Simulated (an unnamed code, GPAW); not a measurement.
**Work function of 1T-SbSBr monolayer at several levels**

How far do functional and basis move the work function of 1T-SbSBr monolayer? Where a layer proves gapped, the work function hangs on where the smearing puts the Fermi level, and the band edges take its place.

Method: unnamed-code plane waves; layer without images along its normal, relaxation of atoms and in-plane cell, in the first sound run; inputs show where later runs differ, in GPAW 26.7.0 and the unnamed code.

Most raw output is cut from this account.

**1. The starting structure**

The cell holds 3 atoms: 1 Br, 1 Sb and 1 S. Cell: a = 4.056 Å, b = 4.056 Å, c = 16.802 Å, α = 90.0°, β = 90.0°, γ = 120.0°. Vacuum lies along c.

**2. Relaxation**

Forces are removed first; all later runs use this geometry.

The input, input.yaml:

```yaml
crystal:
  lattice:
    - [4.05625, 0.0, 0.0]
    - [-2.028125, 3.5128155441, 0.0]
    - [0.0, 0.0, 16.8017541663]
  atoms:
    - { symbol: Br, position: [0.6666666667, 0.3333333333, 0.4166231651] }
    - { symbol: Sb, position: [0.0, 0.0, 0.5113341816] }
    - { symbol: S, position: [0.3333333333, 0.6666666667, 0.5833768349] }
  periodic: [true, true, false]
kpoints:
  mp_grid: { grid: [9, 9, 1] }
hamiltonian:
  xc: pbe
scf:
  occupations: { method: fermi_dirac, width: 0.05 }
relax:
  f_tol: 0.01
  max_steps: 90
  cell: {}
```

On the command line:

```console
> dft run input.yaml --threads 4 --pin off --max-ram 8192MiB --backend cpu --events-out ev --progress --plain --runs-dir out
```

Elapsed: 9.8 s, on 4 threads of Intel Xeon 6975P-C (Granite Rapids), shared host; peak memory 0.75 GiB.

Relaxation path:

```csv
step,energy less that of the first step (eV),largest force component (eV/Å),volume (Å³)
1,0.0000,1.7079,418.97
2,-0.3000,0.2916,422.03
3,-0.3113,0.2975,421.09
4,-0.3264,0.0360,413.51
5,-0.3303,0.0396,406.06
6,-0.3304,0.0150,405.47
7,-0.3305,0.0002,405.57
8*,-0.3301,0.0002,405.57
```

Relaxation steps marked * repeat the geometry before them on a plane-wave basis chosen anew for their cell, so energy and pressure can jump there.

Forces are held to the 6 operations that the run works with; a distortion that breaks them can't arise in this run.

```csv
cell as run,before,after,change
a (Å),4.056,3.991,-1.6 %
b (Å),4.056,3.991,-1.6 %
```

The atoms that moved most (Å, along periodic axes as changes of fractional coordinates times the final cell, across vacuum about the mean position):

```csv
atom,dx,dy,dz,length
Br1,0.000,0.000,-0.286,0.286
S3,0.000,0.000,0.228,0.228
Sb2,0.000,0.000,0.058,0.058
```

The relaxed structure:

```xyz
3
Lattice="3.9909 0.0000 0.0000 -1.9954 3.4562 0.0000 0.0000 0.0000 29.4035" Properties=species:S:1:pos:R:3
Br    1.9954    1.1521    6.7144
Sb    0.0000    0.0000    8.6492
S     0.0000    2.3041   10.0295
```

Numbers from this step:

```yaml
free_energy: -10170.9253 eV
gap_by_band_count: 1.371 eV
symmetry_operations: 6
```

The relaxation lowered the energy of the cell by 0.330 eV.

**3. Plane waves, PBE**

With the geometry fixed, the planar mean of the potential gives the vacuum level on each side.

This step: GPAW, PAW setups; slab in vacuum (GPAW 26.7.0).

The cell differs from the one that the last finished run ended in (c 29.404 → 17.315 Å).

The input, run.py:

```python
import json
import numpy as np
from ase import Atoms
from gpaw import GPAW, PW

slab = Atoms(
    ['Br', 'Sb', 'S'],
    positions=[
        [1.99543, 1.15206, 7.00000],
        [0.00000, -0.00000, 8.93477],
        [-0.00000, 2.30413, 10.31505]],
    cell=[[3.99087, -0.0, -0.0], [-1.99543, 3.45619, -0.0], [-0.0, -0.0, 17.315]],
    pbc=[True, True, False])

slab.calc = GPAW(mode=PW(400), xc='PBE', kpts={'size': (9, 9, 1), 'gamma': True},
                 occupations={'name': 'fermi-dirac', 'width': 0.05}, nbands='160%',
                 convergence={'density': 1e-05}, maxiter=200,
                 poissonsolver={'dipolelayer': 'xy'},
                 symmetry={'tolerance': 1e-3}, txt='slab.txt')
result = {}
energy = slab.get_potential_energy()
fermi = slab.calc.get_fermi_level()
v = slab.calc.get_electrostatic_potential().mean((0, 1)) - fermi
n = slab.calc.get_pseudo_density().mean((0, 1))
L = slab.cell[2, 2]
z = np.arange(len(v)) * L / len(v)
low, high = slab.positions[:, 2].min(), slab.positions[:, 2].max()
below, above = np.interp([low - 4.8, high + 4.8], z, v)
slopes = [np.interp(x, z, np.gradient(v, z)) for x in (low - 4.8, high + 4.8)]
eps = np.array([[slab.calc.get_eigenvalues(k, s) for k in range(len(slab.calc.get_ibz_k_points()))]
                for s in range(slab.calc.get_number_of_spins())]) - fermi
top, bottom = eps[eps < 0].max(), eps[eps > 0].min()
dipole = slab.get_dipole_moment()[2]
print(f'energy {energy:.4f} eV, Fermi level {fermi:.4f} eV, dipole {dipole:.5f} e A')
print(f'potential 4.8 A off the faces, from the Fermi level: lower {below:.4f} eV, upper {above:.4f} eV')
print(f'slope of the potential there: lower {slopes[0]:.5f}, upper {slopes[1]:.5f} eV/A')
print(f'nearest levels on the mesh: {top:.4f} and {bottom:.4f} eV')
print('magnetic moment', round(slab.get_magnetic_moment(), 3))
result.update(energy=energy, fermi=fermi, dipole=dipole, below=below, above=above, slopes=slopes, edges=[top, bottom],
              z=z.tolist(), v=v.tolist(), n=n.tolist(), positions=slab.positions.tolist(),
              forces=slab.get_forces(apply_constraint=False).tolist(), moments=slab.get_magnetic_moments().tolist())
json.dump(result, open('result.json', 'w'))
```

On the command line:

```console
> OMP_NUM_THREADS=1 OPENBLAS_NUM_THREADS=1 python run.py
```

Numbers from this step:

```
dipole along the normal                    : 0.008524 e·Å
levels nearest the Fermi level on the mesh : -0.7314, 0.6316 eV from the Fermi level
upper work function                        : 5.421 eV
lower work function                        : 5.532 eV
upper ionisation energy                    : 6.152 eV
```

Table of electrostatic potential energy of an electron (without an applied field's), less the Fermi level, planar mean by z:

```csv
z (Å),"electrostatic potential energy of an electron (without an applied field's), less the Fermi level, planar mean (eV)"
0.0,5.48
0.5,5.53
1.0,5.53
1.5,5.53
2.0,5.53
2.5,5.53
3.0,5.53
3.5,5.53
4.0,5.53
4.5,5.52
5.0,5.46
5.5,5.20
6.0,3.86
6.5,-1.90
7.0,-10.00
7.5,-3.41
8.0,-0.944
8.5,-8.35
9.0,-15.0
9.5,-7.35
10.0,-8.09
10.5,-8.68
11.0,1.39
11.5,4.55
12.0,5.24
12.5,5.38
13.0,5.41
13.5,5.42
14.0,5.42
14.5,5.42
15.0,5.42
15.5,5.42
16.0,5.42
16.5,5.42
17.0,5.43
```

The pseudo valence density, planar mean by z:

```csv
z (Å),"pseudo valence density, planar mean (e/Å³)"
0.00,0
0.43,0
0.87,0
1.30,0
1.95,0
2.38,1.1e-6
2.81,3.9e-6
3.25,1.5e-5
3.68,5.7e-5
4.11,2.2e-4
4.55,8.8e-4
4.98,0.00351
5.63,0.0286
6.06,0.108
6.49,0.266
6.93,0.279
7.36,0.315
7.79,0.240
8.22,0.251
8.87,1.13
9.31,0.631
9.74,0.368
10.17,0.307
10.61,0.281
11.04,0.161
11.47,0.0500
12.12,0.00667
12.55,0.00174
12.99,4.6e-4
13.42,1.3e-4
13.85,3.4e-5
14.28,9.8e-6
14.72,3.1e-6
15.15,1.2e-6
15.80,0
16.23,0
16.67,0
17.10,0
```

The layer is gapped, so the Fermi level lies somewhere inside the gap, set by smearing and numerics, and these work functions are no property of the material; the band edges below the vacuum level are. The potential is flat to 9.8e-5 eV/Å where it is read, so the vacuum is wide enough. The geometry is the other program's minimum; here the largest force on a free atom is 0.016 eV/Å.

**4. Self-consistent run: xc = "revPBE"**

The same geometry under revPBE, to see how far the functional moves the levels against the vacuum.

run.py, as its differences from that of step 3:

```diff
@@ -14,3 +14,3 @@
 
-slab.calc = GPAW(mode=PW(400), xc='PBE', kpts={'size': (9, 9, 1), 'gamma': True},
+slab.calc = GPAW(mode=PW(400), xc='revPBE', kpts={'size': (9, 9, 1), 'gamma': True},
                  occupations={'name': 'fermi-dirac', 'width': 0.05}, nbands='160%',
```

Numbers from this step:

* dipole along the normal: 0.008477 e·Å
* levels nearest the Fermi level on the mesh: -0.7592, 0.6586 eV from the Fermi level
* upper work function: 5.305 eV
* lower work function: 5.416 eV
* upper ionisation energy: 6.065 eV

The electrostatic potential energy of an electron (without an applied field's), less the Fermi level, planar mean by z:

```csv
z (Å),"electrostatic potential energy of an electron (without an applied field's), less the Fermi level, planar mean (eV)"
0.0,5.36
0.5,5.42
1.0,5.42
1.5,5.42
2.0,5.42
2.5,5.42
3.0,5.42
3.5,5.42
4.0,5.41
4.5,5.40
5.0,5.35
5.5,5.08
6.0,3.75
6.5,-2.00
7.0,-10.1
7.5,-3.51
8.0,-1.05
8.5,-8.47
9.0,-15.1
9.5,-7.45
10.0,-8.19
10.5,-8.78
11.0,1.29
11.5,4.44
12.0,5.12
12.5,5.26
13.0,5.30
13.5,5.30
14.0,5.30
14.5,5.31
15.0,5.31
15.5,5.31
16.0,5.31
16.5,5.31
17.0,5.32
```

Table of pseudo valence density, planar mean by z:

```csv
z (Å),"pseudo valence density, planar mean (e/Å³)"
0.00,0
0.43,0
0.87,0
1.30,0
1.95,0
2.38,1.2e-6
2.81,4.2e-6
3.25,1.5e-5
3.68,5.9e-5
4.11,2.3e-4
4.55,8.7e-4
4.98,0.00346
5.63,0.0285
6.06,0.109
6.49,0.266
6.93,0.279
7.36,0.316
7.79,0.240
8.22,0.251
8.87,1.13
9.31,0.631
9.74,0.368
10.17,0.307
10.61,0.281
11.04,0.161
11.47,0.0500
12.12,0.00656
12.55,0.00172
12.99,4.6e-4
13.42,1.3e-4
13.85,3.6e-5
14.28,1.0e-5
14.72,3.3e-6
15.15,1.2e-6
15.80,0
16.23,0
16.67,0
17.10,0
```

Force by atom:

```csv
atom,x (eV/Å),y (eV/Å),z (eV/Å),size
Br1,0.000,0.000,-0.102,0.102
Sb2,0.000,0.000,0.010,0.010
S3,0.000,0.000,0.092,0.092
```

The highest filled level lies 0.759 eV under the Fermi level, so the ionisation energy from the upper face is 5.305 + 0.759 = 6.065 eV, against 6.152 eV in the base run.

**5. OptPBE vdW: xc = "optPBE-vdW"**

The same geometry under optPBE-vdW, to see how far the functional moves the levels against the vacuum (the van der Waals functionals take revPBE setups).

run.py, as its differences from that of step 4:

```diff
@@ -14,3 +14,3 @@
 
-slab.calc = GPAW(mode=PW(400), xc='revPBE', kpts={'size': (9, 9, 1), 'gamma': True},
+slab.calc = GPAW(mode=PW(400), xc='optPBE-vdW', kpts={'size': (9, 9, 1), 'gamma': True},
                  occupations={'name': 'fermi-dirac', 'width': 0.05}, nbands='160%',
```

This step gave:

```yaml
dipole_along_the_normal: 0.008655 e·Å
levels_nearest_the_fermi_level_on_the_mesh: -0.7613, 0.6606 eV from the Fermi level
upper_work_function: 5.619 eV
lower_work_function: 5.731 eV
upper_ionisation_energy: 6.380 eV
```

Electrostatic potential energy of an electron (without an applied field's), less the Fermi level, planar mean against z:

```csv
z (Å),"electrostatic potential energy of an electron (without an applied field's), less the Fermi level, planar mean (eV)"
0,5.68
1,5.73
2,5.73
3,5.73
4,5.73
5,5.65
6,3.98
7,-9.95
8,-0.984
9,-15.1
10,-8.08
11,1.48
12,5.41
13,5.61
14,5.62
15,5.62
16,5.62
17,5.63
```

The highest filled level lies 0.761 eV under the Fermi level, so the ionisation energy from the upper face is 5.619 + 0.761 = 6.380 eV, against 6.152 eV in the base run.

**6. Self-consistent run: xc = "LDA"**

The same geometry under LDA, to see how far the functional moves the levels against the vacuum.

run.py, as its differences from that of step 5:

```diff
@@ -14,3 +14,3 @@
 
-slab.calc = GPAW(mode=PW(400), xc='optPBE-vdW', kpts={'size': (9, 9, 1), 'gamma': True},
+slab.calc = GPAW(mode=PW(400), xc='LDA', kpts={'size': (9, 9, 1), 'gamma': True},
                  occupations={'name': 'fermi-dirac', 'width': 0.05}, nbands='160%',
```

Numbers from this step:

| Quantity | Value |
| --- | --- |
| dipole along the normal | 0.01046 e·Å |
| levels nearest the Fermi level on the mesh | -0.6721, 0.5734 eV from the Fermi level |
| upper work function | 5.700 eV |
| lower work function | 5.836 eV |
| upper ionisation energy | 6.372 eV |

The highest filled level lies 0.672 eV under the Fermi level, so the ionisation energy from the upper face is 5.700 + 0.672 = 6.372 eV, against 6.152 eV in the base run.

**7. Real-space grid: mode = "fd"**

A real-space grid is a second complete basis, so it checks the plane-wave result.

run.py, as its differences from that of step 6:

```diff
@@ -3,3 +3,3 @@
 from ase import Atoms
-from gpaw import GPAW, PW
+from gpaw import GPAW
 
@@ -14,3 +14,3 @@
 
-slab.calc = GPAW(mode=PW(400), xc='LDA', kpts={'size': (9, 9, 1), 'gamma': True},
+slab.calc = GPAW(mode='fd', h=0.18, xc='PBE', kpts={'size': (9, 9, 1), 'gamma': True},
                  occupations={'name': 'fermi-dirac', 'width': 0.05}, nbands='160%',
```

Numbers from this step:

```
dipole along the normal                    : 0.008654 e·Å
levels nearest the Fermi level on the mesh : -0.7302, 0.6303 eV from the Fermi level
upper work function                        : 5.419 eV
lower work function                        : 5.532 eV
upper ionisation energy                    : 6.149 eV
```

Electrostatic potential energy of an electron (without an applied field's), less the Fermi level, planar mean against z:

```csv
z (Å),"electrostatic potential energy of an electron (without an applied field's), less the Fermi level, planar mean (eV)"
0,5.48
1,5.53
2,5.53
3,5.53
4,5.53
5,5.46
6,3.86
7,-10.0
8,-0.959
9,-15.0
10,-8.06
11,1.43
12,5.23
13,5.41
14,5.42
15,5.42
16,5.42
17,5.42
```

The highest filled level lies 0.730 eV under the Fermi level, so the ionisation energy from the upper face is 5.419 + 0.730 = 6.149 eV, against 6.152 eV in the base run.

**8. Atomic orbitals: mode = "lcao"**

Atom-centred orbitals end a few angstrom from the surface, which tests how much the density's tail matters.

run.py, as its differences from that of step 7:

```diff
@@ -14,4 +14,4 @@
 
-slab.calc = GPAW(mode='fd', h=0.18, xc='PBE', kpts={'size': (9, 9, 1), 'gamma': True},
-                 occupations={'name': 'fermi-dirac', 'width': 0.05}, nbands='160%',
+slab.calc = GPAW(mode='lcao', basis='dzp', h=0.18, xc='PBE', kpts={'size': (9, 9, 1), 'gamma': True},
+                 occupations={'name': 'fermi-dirac', 'width': 0.05}, nbands='120%',
                  convergence={'density': 1e-05}, maxiter=200,
```

Numbers from this step:

* dipole along the normal: 6.15e-4 e·Å
* levels nearest the Fermi level on the mesh: -0.7459, 0.6458 eV from the Fermi level
* upper work function: 5.276 eV
* lower work function: 5.283 eV
* upper ionisation energy: 6.021 eV

Table of electrostatic potential energy of an electron (without an applied field's), less the Fermi level, planar mean by z:

```csv
z (Å),"electrostatic potential energy of an electron (without an applied field's), less the Fermi level, planar mean (eV)"
0.0,5.28
0.5,5.28
1.0,5.28
1.5,5.28
2.0,5.28
2.5,5.28
3.0,5.28
3.5,5.28
4.0,5.28
4.5,5.28
5.0,5.26
5.5,5.06
6.0,3.79
6.5,-1.94
7.0,-10.1
7.5,-3.50
8.0,-1.17
8.5,-8.57
9.0,-15.3
9.5,-7.61
10.0,-8.27
10.5,-8.74
11.0,1.39
11.5,4.52
12.0,5.17
12.5,5.27
13.0,5.28
13.5,5.28
14.0,5.28
14.5,5.28
15.0,5.28
15.5,5.28
16.0,5.28
16.5,5.28
17.0,5.28
```

The highest filled level lies 0.746 eV under the Fermi level, so the ionisation energy from the upper face is 5.276 + 0.746 = 6.021 eV, against 6.152 eV in the base run.

**9. All levels side by side**

The series side by side:

```csv
no.,run,upper ionisation energy (eV)
1,pw,6.152
2,revPBE,6.065
3,optPBE vdW,6.380
4,LDA,6.372
5,fd,6.149
6,lcao,6.021
```

[end of part 1 of 2]

[Logs are printed without paths, hosts, clocks, repeated set-up lines and the standing remarks that a program may print on its own settings, such as how far it seeks lower states.]

[Hosts, paths, dates, database ids (printed as entryN), source tags and the programs' standing remarks are cut or masked in the printed files.]
